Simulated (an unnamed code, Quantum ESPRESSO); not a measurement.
# Work function of Zr(0001), 4 layers, one monolayer of Ga on top sites, part 2 of 5

Wanted: work functions and the surface dipole of Zr(0001), 4 layers, one monolayer of Ga on top sites at several levels, with their cost.

Quantum ESPRESSO 7.5; plane-wave DFT, PBE, GBRV ultrasoft pseudopotentials; geometry and cross-check by the unnamed code with PAW datasets.

So far. Step 2 (Relaxation with the unnamed code): The relaxation lowers the energy by 5 meV an atom. Held were the atoms numbered 1 and 2; the forces quoted are those on the free ones.

## 3. Self-consistent run

A dipole correction (tefield, dipfield, eamp = 0) lets each face keep its own vacuum level; its ramp sits in the vacuum at emaxpos, and symmetry is switched off.

Level of this step: plane-wave DFT, PBE, GBRV ultrasoft pseudopotentials (Quantum ESPRESSO 7.5).

File scf.in:

```
&control
  prefix = 'scf'
  outdir = './out'
  pseudo_dir = './pseudo'
  calculation = 'scf'
  tprnfor = .true.
  tefield = .true.
  dipfield = .true.
/
&system
  ibrav = 0
  nat = 5
  ntyp = 2
  ecutwfc = 40
  ecutrho = 200
  occupations = 'smearing'
  smearing = 'mv'
  degauss = 0.02
  edir = 3
  emaxpos = 0.97
  eopreg = 0.04
  eamp = 0.0
/
&electrons
  conv_thr = 1e-07
  mixing_beta = 0.4
  electron_maxstep = 120
  mixing_mode = 'local-TF'
/
ATOMIC_SPECIES
  Zr  91.2240  zr_pbe_v1.uspp.F.UPF
  Ga  69.7230  ga_pbe_v1.4.uspp.F.UPF
CELL_PARAMETERS angstrom
  3.22999999998630 0.00000000000000 0.00000000000000
  1.61499999999315 2.79726205421187 0.00000000000000
  0.00000000000000 0.00000000000000 26.71808500000000
ATOMIC_POSITIONS crystal
  Zr  0.666666666667 0.666666666667 0.310651006600
  Zr  0.000000000000 0.000000000000 0.406941403200
  Zr  0.666666666667 0.666666666667 0.505637804829
  Zr  -0.000000000000 0.000000000000 0.598899442903
  Ga  -0.000000000000 0.000000000000 0.707109310109
K_POINTS automatic
  12 12 1 0 0 0
```

Command:

```bash
OMP_NUM_THREADS=1 mpirun -n 4 pw.x -nk 4 -in scf.in > scf.out
```

Output:

```text
Program PWSCF v.7.5 starts
[citation notice left out]

     Parallel version (MPI & OpenMP), running on       4 processor cores
     Number of MPI processes:                 4
     Threads/MPI process:                     1

     MPI processes distributed on     1 nodes
[...]
Current dimensions of program PWSCF are:
     Max number of different atomic species (ntypx) = 10
     Max number of k-points (npk) =  40000
     Max angular momentum in pseudopotentials (lmaxx) =  4
     Presently no symmetry can be used with electric field

     K-points division:     npool     =       4
     Subspace diagonalization in iterative solution of the eigenvalue problem:
     a serial algorithm will be used

     G-vector sticks info
     --------------------
     sticks:   dense  smooth     PW     G-vecs:    dense   smooth      PW
     Sum         511     421    139                77813    55835   10527

     Using Slab Decomposition

     bravais-lattice index     =            0
     lattice parameter (alat)  =       6.1038  a.u.
     unit-cell volume          =    1629.0620 (a.u.)^3
     number of atoms/cell      =            5
     number of atomic types    =            2
     number of electrons       =        67.00
     number of Kohn-Sham states=           41
     kinetic-energy cutoff     =      40.0000  Ry
     charge density cutoff     =     200.0000  Ry
     scf convergence threshold =      1.0E-07
     mixing beta               =       0.4000
     number of iterations used =            8  local-TF  mixing
     Exchange-correlation=  SLA  PW   PBX  PBC
                           (   1   4   3   4   0   0   0)

     celldm(1)=   6.103815  celldm(2)=   0.000000  celldm(3)=   0.000000
     celldm(4)=   0.000000  celldm(5)=   0.000000  celldm(6)=   0.000000

     crystal axes: (cart. coord. in units of alat)
               a(1) = (   1.000000   0.000000   0.000000 )
               a(2) = (   0.500000   0.866025   0.000000 )
               a(3) = (   0.000000   0.000000   8.271853 )

     reciprocal axes: (cart. coord. in units 2 pi/alat)
               b(1) = (  1.000000 -0.577350  0.000000 )
               b(2) = (  0.000000  1.154701  0.000000 )
               b(3) = (  0.000000  0.000000  0.120892 )

     PseudoPot. # 1 for Zr read from file:
     ./pseudo/zr_pbe_v1.uspp.F.UPF
     Pseudo is Ultrasoft + core correction, Zval = 12.0
     Generated by new atomic code, or converted to UPF format
     Using radial grid of  887 points,  6 beta functions with:
                l(1) =   0
                l(2) =   0
                l(3) =   1
                l(4) =   1
                l(5) =   2
                l(6) =   2
     Q(r) pseudized with  6 coefficients,  rinner =    1.200   1.200   1.200
                                                       1.200   1.200

     PseudoPot. # 2 for Ga read from file:
     ./pseudo/ga_pbe_v1.4.uspp.F.UPF
     Pseudo is Ultrasoft + core correction, Zval = 19.0
     Generated by new atomic code, or converted to UPF format
     Using radial grid of  871 points,  6 beta functions with:
                l(1) =   0
                l(2) =   0
                l(3) =   1
                l(4) =   1
                l(5) =   2
                l(6) =   2
     Q(r) pseudized with  8 coefficients,  rinner =    1.250   1.250   1.250
                                                       1.250   1.250

     atomic species   valence    mass     pseudopotential
     Zr               12.00    91.22400     Zr( 1.00)
     Ga               19.00    69.72300     Ga( 1.00)

     No symmetry found

   Cartesian axes

     site n.     atom                  positions (alat units)
         1        Zr     tau(   1) = (   1.0000000   0.5773503   2.5696594  )
         2        Zr     tau(   2) = (   0.0000000   0.0000000   3.3661594  )
         3        Zr     tau(   3) = (   1.0000000   0.5773503   4.1825616  )
         4        Zr     tau(   4) = (   0.0000000   0.0000000   4.9540081  )
         5        Ga     tau(   5) = (   0.0000000   0.0000000   5.8491042  )

     number of k points=    74  Marzari-Vanderbilt smearing, width (Ry)=  0.0200
                       cart. coord. in units 2pi/alat
        k(    1) = (   0.0000000   0.0000000   0.0000000), wk =   0.0138889
        k(    2) = (   0.0000000   0.0962250   0.0000000), wk =   0.0277778
        k(    3) = (   0.0000000   0.1924501   0.0000000), wk =   0.0277778
        k(    4) = (   0.0000000   0.2886751   0.0000000), wk =   0.0277778
        k(    5) = (   0.0000000   0.3849002   0.0000000), wk =   0.0277778
        k(    6) = (   0.0000000   0.4811252   0.0000000), wk =   0.0277778
        k(    7) = (   0.0000000  -0.5773503   0.0000000), wk =   0.0138889
        k(    8) = (   0.0833333  -0.0481125   0.0000000), wk =   0.0277778
        k(    9) = (   0.0833333   0.0481125   0.0000000), wk =   0.0277778
        k(   10) = (   0.0833333   0.1443376   0.0000000), wk =   0.0277778
[...]
k(   74) = (  -0.5000000  -0.2886751   0.0000000), wk =   0.0138889

     Dense  grid:    77813 G-vectors     FFT dimensions: (  27,  27, 240)

     Smooth grid:    55835 G-vectors     FFT dimensions: (  25,  25, 216)

     Check: negative core charge=   -0.000001

     Initial potential from superposition of free atoms

     starting charge      65.9914, renormalised to      67.0000

     negative rho (up, down):  2.383E-01 0.000E+00

     Adding external electric field

     Computed dipole along edir(3) :
        Dipole                9.2076 Ry au,         23.4035 Debye
        Dipole field          0.0710 Ry au,

        Potential amp.       -6.8854 Ry
        Total length         48.4703 bohr

     Starting wfcs are   64 randomized atomic wfcs

     Self-consistent Calculation

     iteration #  1     ecut=    40.00 Ry     beta= 0.40
     Davidson diagonalization with overlap
     c_bands:  1 eigenvalues not converged
     c_bands:  1 eigenvalues not converged
     ethr =  1.00E-02,  avg # of iterations = 17.2

     negative rho (up, down):  2.041E+00 0.000E+00

     Adding external electric field

     Computed dipole along edir(3) :
        Dipole              -56.3611 Ry au,       -143.2556 Debye
        Dipole field         -0.4348 Ry au,

        Potential amp.       42.1461 Ry
        Total length         48.4703 bohr

[...]
total energy              =    -812.67491510 Ry
     estimated scf accuracy    <      14.44412335 Ry

[...]
iteration # 37     ecut=    40.00 Ry     beta= 0.40
[...]
negative rho (up, down):  2.379E-01 0.000E+00

[...]
Dipole               -0.0172 Ry au,         -0.0437 Debye
[...]
total energy              =    -811.83010675 Ry
     estimated scf accuracy    <       0.00023329 Ry

     iteration # 38     ecut=    40.00 Ry     beta= 0.40
[...]
negative rho (up, down):  2.379E-01 0.000E+00

[...]
Dipole               -0.0170 Ry au,         -0.0431 Debye
[...]
total energy              =    -811.83011145 Ry
     estimated scf accuracy    <       0.00015511 Ry

     iteration # 39     ecut=    40.00 Ry     beta= 0.40
[...]
negative rho (up, down):  2.379E-01 0.000E+00

[...]
Dipole               -0.0175 Ry au,         -0.0446 Debye
[...]
total energy              =    -811.83011356 Ry
     estimated scf accuracy    <       0.00003583 Ry

     iteration # 40     ecut=    40.00 Ry     beta= 0.40
[...]
negative rho (up, down):  2.379E-01 0.000E+00

[...]
Dipole               -0.0176 Ry au,         -0.0448 Debye
[...]
total energy              =    -811.83011386 Ry
     estimated scf accuracy    <       0.00000018 Ry

     iteration # 41     ecut=    40.00 Ry     beta= 0.40
[...]
negative rho (up, down):  2.379E-01 0.000E+00

[...]
Dipole               -0.0175 Ry au,         -0.0444 Debye
[...]
total energy              =    -811.83011388 Ry
     estimated scf accuracy    <       0.00000184 Ry

     iteration # 42     ecut=    40.00 Ry     beta= 0.40
[...]
negative rho (up, down):  2.379E-01 0.000E+00

[...]
Dipole               -0.0176 Ry au,         -0.0446 Debye
[...]
total energy              =    -811.83011390 Ry
     estimated scf accuracy    <       0.00000122 Ry

     iteration # 43     ecut=    40.00 Ry     beta= 0.40
[...]
negative rho (up, down):  2.379E-01 0.000E+00

[...]
Dipole               -0.0176 Ry au,         -0.0446 Debye
[...]
total energy              =    -811.83011389 Ry
     estimated scf accuracy    <       0.00000014 Ry

     iteration # 44     ecut=    40.00 Ry     beta= 0.40
[...]
negative rho (up, down):  2.379E-01 0.000E+00

[...]
Dipole               -0.0162 Ry au,         -0.0411 Debye
[...]
End of self-consistent calculation

          k = 0.0000 0.0000 0.0000 (  6965 PWs)   bands (ev):

   -90.1722 -90.1621 -90.1621 -44.9422 -44.7661 -44.6035 -44.5397 -23.2110
   -23.0790 -22.6563 -22.5699 -22.5699 -22.4073 -22.4073 -22.3204 -22.2731
   -22.2731 -22.2167 -22.2167 -10.5637 -10.5091 -10.5091 -10.4570 -10.4570
    -3.5353  -1.0931  -0.2054   0.7095   1.1115   2.8744   4.0129   4.6078
     4.7018   4.9391   4.9391   4.9657   4.9657   5.1595   5.1595   5.1667
     5.4898

          k = 0.0000 0.0962 0.0000 (  6947 PWs)   bands (ev):

   -90.1721 -90.1620 -90.1620 -44.9365 -44.7599 -44.5975 -44.5354 -23.1964
   -23.0701 -22.6751 -22.6060 -22.5810 -22.4554 -22.4196 -22.3398 -22.2942
   -22.2846 -22.2584 -22.2247 -10.5591 -10.5106 -10.5019 -10.4614 -10.4579
    -3.4070  -0.9053  -0.0236   0.8964   1.2984   2.9529   3.9520   4.4236
     4.4613   4.7319   4.7829   5.0816   5.0911   5.1265   5.1740   5.3070
     5.4180

          k = 0.0000 0.1925 0.0000 (  6909 PWs)   bands (ev):

   -90.1721 -90.1621 -90.1619 -44.9207 -44.7426 -44.5808 -44.5240 -23.1573
   -23.0470 -22.7724 -22.6784 -22.6114 -22.5606 -22.4531 -22.4449 -22.3615
   -22.3153 -22.3085 -22.2470 -10.5502 -10.5114 -10.4822 -10.4735 -10.4605
    -3.0238  -0.3829   0.4664   1.3888   1.7850   3.1213   3.6387   3.9251
     4.1200   4.3277   4.4614   4.8610   5.0544   5.4277   5.4325   5.5148
     5.7322

          k = 0.0000 0.2887 0.0000 (  6931 PWs)   bands (ev):

   -90.1721 -90.1623 -90.1621 -44.8990 -44.7189 -44.5574 -44.5089 -23.1111
   -23.0230 -22.9306 -22.8080 -22.6688 -22.6525 -22.5814 -22.4982 -22.4554
   -22.3562 -22.3311 -22.2782 -10.5497 -10.5018 -10.4899 -10.4641 -10.4551
    -2.3925   0.3396   1.0667   1.8935   2.2367   3.0858   3.3181   3.4851
     3.8777   4.0579   4.3175   4.7827   4.8691   5.4867   5.4868   5.8231
     6.1326

          k = 0.0000 0.3849 0.0000 (  6944 PWs)   bands (ev):

   -90.1721 -90.1626 -90.1621 -44.8772 -44.6951 -44.5328 -44.4947 -23.1227
   -23.0651 -23.0149 -22.9526 -22.7735 -22.6932 -22.6850 -22.5426 -22.4930
   -22.3961 -22.3644 -22.3101 -10.5573 -10.5060 -10.4851 -10.4677 -10.4277
    -1.5329   1.0032   1.4343   1.9434   2.1943   2.8019   3.1343   3.2828
     4.0277   4.1944   4.5039   4.8115   5.0104   5.2580   5.3688   5.8655
     6.5001

          k = 0.0000 0.4811 0.0000 (  6982 PWs)   bands (ev):

   -90.1721 -90.1629 -90.1622 -44.8612 -44.6775 -44.5134 -44.4857 -23.2262
   -23.1043 -23.0904 -23.0100 -22.8234 -22.7228 -22.7162 -22.5746 -22.5018
   -22.4248 -22.4000 -22.3337 -10.5647 -10.5177 -10.4717 -10.4703 -10.4076
    -0.5224   1.3115   1.5010   1.7629   2.0028   2.5068   2.8789   3.2302
     3.4152   4.3111   4.7431   5.0749   5.2401   5.4074   5.6936   5.7933
     6.4367

[...]
the Fermi energy is     4.1104 ev

!    total energy              =    -811.83011385 Ry
     estimated scf accuracy    <       0.00000004 Ry
     smearing contrib. (-TS)   =      -0.00209312 Ry
     internal energy E=F+TS    =    -811.82802073 Ry

     The total energy is F=E-TS. E is the sum of the following terms:
     one-electron contribution =   -4067.95796314 Ry
     hartree contribution      =    2037.75234103 Ry
     xc contribution           =    -119.29736110 Ry
     ewald contribution        =    1337.67496046 Ry
     electric field correction =       0.00000202 Ry

     convergence has been achieved in  44 iterations

     negative rho (up, down):  2.379E-01 0.000E+00

     Forces acting on atoms (cartesian axes, Ry/au):

     atom    1 type  1   force =    -0.00000009   -0.00000020    0.01769044
     atom    2 type  1   force =    -0.00000011   -0.00000016   -0.01827513
     atom    3 type  1   force =    -0.00000017    0.00000001    0.00159067
     atom    4 type  1   force =    -0.00000029   -0.00000008   -0.00115793
     atom    5 type  2   force =     0.00000066    0.00000044    0.00015195

     Total force =     0.025511     Total SCF correction =     0.001385

[...]
=------------------------------------------------------------------------------=
   JOB DONE.
=------------------------------------------------------------------------------=
[key lines of the parts left out:]
Dipole field         -0.0001 Ry au,
```

This step gave:

| Item | Value |
| --- | --- |
| free energy | -11045.5114 eV |
| Fermi energy | 4.110 eV |
| dipole along the normal | -0.008557 e·Å |

The run needed 44 iterations to bring the estimated error under 1e-07 Ry; the largest force on any atom, held or free, is 0.47 eV/Å.

## 4. Electrostatic potential

plot_num = 11 writes the bare and Hartree potential. It leaves out exchange and correlation, which fade slowly, so it flattens close to the surface.

File pot.in:

```
&inputpp
  prefix = 'scf'
  outdir = './out'
  filplot = 'pot.dat'
  plot_num = 11
/
```

Command:

```bash
OMP_NUM_THREADS=1 mpirun -n 4 pp.x -in pot.in > pot.out
```

Output:

```text
[banner, memory and clock lines left out]
Program POST-PROC v.7.5 starts

          URL

     ./out/scf.save/

     IMPORTANT: XC functional enforced from input :
     Exchange-correlation= PBE
                           (   1   4   3   4   0   0   0)
     Any further DFT definition will be discarded
     Please, verify this is what you really want

     Check: negative core charge=   -0.000001

     negative rho (up, down):  2.379E-01 0.000E+00

     Adding external electric field

     Computed dipole along edir(3) :
        Dipole               -0.0162 Ry au,         -0.0411 Debye
        Dipole field         -0.0001 Ry au,

        Potential amp.        0.0121 Ry
        Total length         48.4703 bohr

     Calling punch_plot, plot_num =  11

     Adding external electric field

     Computed dipole along edir(3) :
        Dipole               -0.0162 Ry au,         -0.0411 Debye
        Dipole field         -0.0001 Ry au,

        Potential amp.        0.0121 Ry
        Total length         48.4703 bohr

     Writing data to file  pot.dat
     Message from routine chdens:
     namelist plot not found or invalid, exiting
```

Hardware: 4 MPI ranks.

Read from the output:

| Property | Result |
| --- | --- |
| work function of the upper face | 4.362 eV |
| slope of the potential above | 3.00e-4 eV/Å |
| upper vacuum line continued to the top atoms, over the Fermi level | 4.361 eV |
| work function of the lower face | 4.191 eV |
| slope of the potential below | -9.82e-4 eV/Å |
| lower vacuum line continued to the bottom atoms, over the Fermi level | 4.185 eV |

The potential energy, planar mean oscillates, so the rows of the table below give means over windows of 2.67 Å about each position, cut where the curve ends. Its maxima inside the range that stand out by 2 % of the span (Å: eV): 9.6: -0.118, 12.2: -0.00628, 14.8: -0.711, 17.6: 2.18. Its minima: 8.3: -26.6, 10.9: -26.5, 13.5: -26.6, 16.0: -26.6, 18.9: -11.1.

Electrostatic potential energy of an electron, with the sawtooth; zero at the Fermi level. Potential energy, planar mean against z; means over each step:

```csv
z (Å),"potential energy, planar mean (eV)"
1.33,4.19
4.00,4.17
6.67,-0.694
9.34,-11.4
12.02,-10.9
14.68,-12.4
17.36,-5.87
20.02,-0.985
22.70,4.35
25.37,4.35
```

Electrostatic potential energy in the ca plane at fractional y = 0.000, with atoms of Zr and Ga within 0.2 Å of it. With pseudopotentials it is smooth inside the atoms' cores, unlike the true potential.

Ten even steps from '0' (-109 eV) to '9' (4 eV), each cell a mean:
```
98500179999999985001689975457999999999999999
99855689999999998656899987789999999999999999
99988999998889999888999999999999999999999999
99999999998889999999999999999999999999999999
99999999998889999999999999999999999999999999
99877899999999998778899998889999999999999999
98621379999999987313799986568999999999999999
98400068999999984000589964457999999999999999
```
Columns run along c (16.0 Å, from fractional 0.35 to 0.95 of the cell; values clipped at the 3rd and 97th percentile), rows up along a (3.2 Å). Atoms in or near the plane, at fractional coordinates: Zr at (0.41, 0.00), Zr at (0.60, 0.00), Ga at (0.71, 0.00).

The vacuum is flat to 1.0 meV/Å, so its level is well defined. Inside the slab the curve depends on the local part of the pseudopotentials; only the vacuum level has a meaning of its own.

## 5. Planar and running averages

average.x takes the planar mean and smooths it over a window of one repeat.

File avg.in:

```
1
pot.dat
1.0
415
3
4.8616889522
```

Command:

```bash
OMP_NUM_THREADS=1 average.x < avg.in > avg.out
```

Output:

```text
[banner, memory and clock lines left out]
Program AVERAGE v.7.5 starts

          URL

     Reading header from file  pot.dat
     Reading data from file  pot.dat
     Output written to file avg.dat

[...]
```

Electrostatic potential energy of an electron, with the sawtooth; zero at the Fermi level; window 2.5727 Å. Table of potential energy by z:

```csv
z (Å),planar mean (eV),running mean (eV)
0.0,4.23,4.26
0.5,4.19,4.22
1.0,4.19,4.20
1.5,4.19,4.19
2.0,4.19,4.19
2.5,4.19,4.19
3.0,4.19,4.19
3.5,4.19,4.19
4.0,4.19,4.18
4.5,4.18,4.15
5.0,4.14,4.06
5.5,4.05,3.80
6.0,3.77,3.11
6.5,2.98,1.16
7.0,0.872,-3.79
7.5,-4.96,-9.09
8.0,-21.2,-11.1
8.5,-24.0,-11.4
9.0,-6.79,-11.1
9.5,-0.254,-10.6
10.0,-3.01,-10.8
10.5,-18.3,-11.2
11.0,-25.5,-11.2
11.5,-9.14,-10.9
12.0,-0.517,-10.1
12.5,-1.42,-10.2
13.0,-13.2,-11.0
13.5,-26.6,-11.3
14.0,-13.8,-11.4
14.5,-1.79,-11.5
15.0,-1.71,-11.5
15.5,-13.4,-11.4
16.0,-26.6,-11.3
16.5,-13.8,-10.5
17.0,-1.28,-7.79
17.5,2.08,-4.25
18.0,0.463,-3.50
18.5,-7.67,-3.95
19.0,-10.9,-3.96
19.5,-3.92,-3.28
20.0,1.92,-1.00
20.5,3.63,1.93
21.0,4.15,3.62
21.5,4.30,4.14
22.0,4.34,4.30
22.5,4.36,4.34
23.0,4.36,4.36
23.5,4.36,4.36
24.0,4.36,4.36
24.5,4.36,4.36
25.0,4.36,4.36
25.5,4.36,4.34
26.0,4.35,4.31
26.5,4.27,4.27
```

Where the running mean is not flat inside, average.x's window, rounded to the grid, doesn't match the spacings there.

[end of part 2 of 5]

[Logs are printed without paths, hosts, clocks, repeated set-up lines and the standing remarks that a program may print on its own settings, such as how far it seeks lower states.]

[Hosts, paths, dates, database ids (printed as entryN), source tags and the programs' standing remarks are cut or masked in the printed files.]

[Maps of the electrostatic potential energy from the unnamed code leave out the sawtooth potential of an applied field or a dipole correction, so their vacuum need not be flat; planar profiles and work functions include it.]
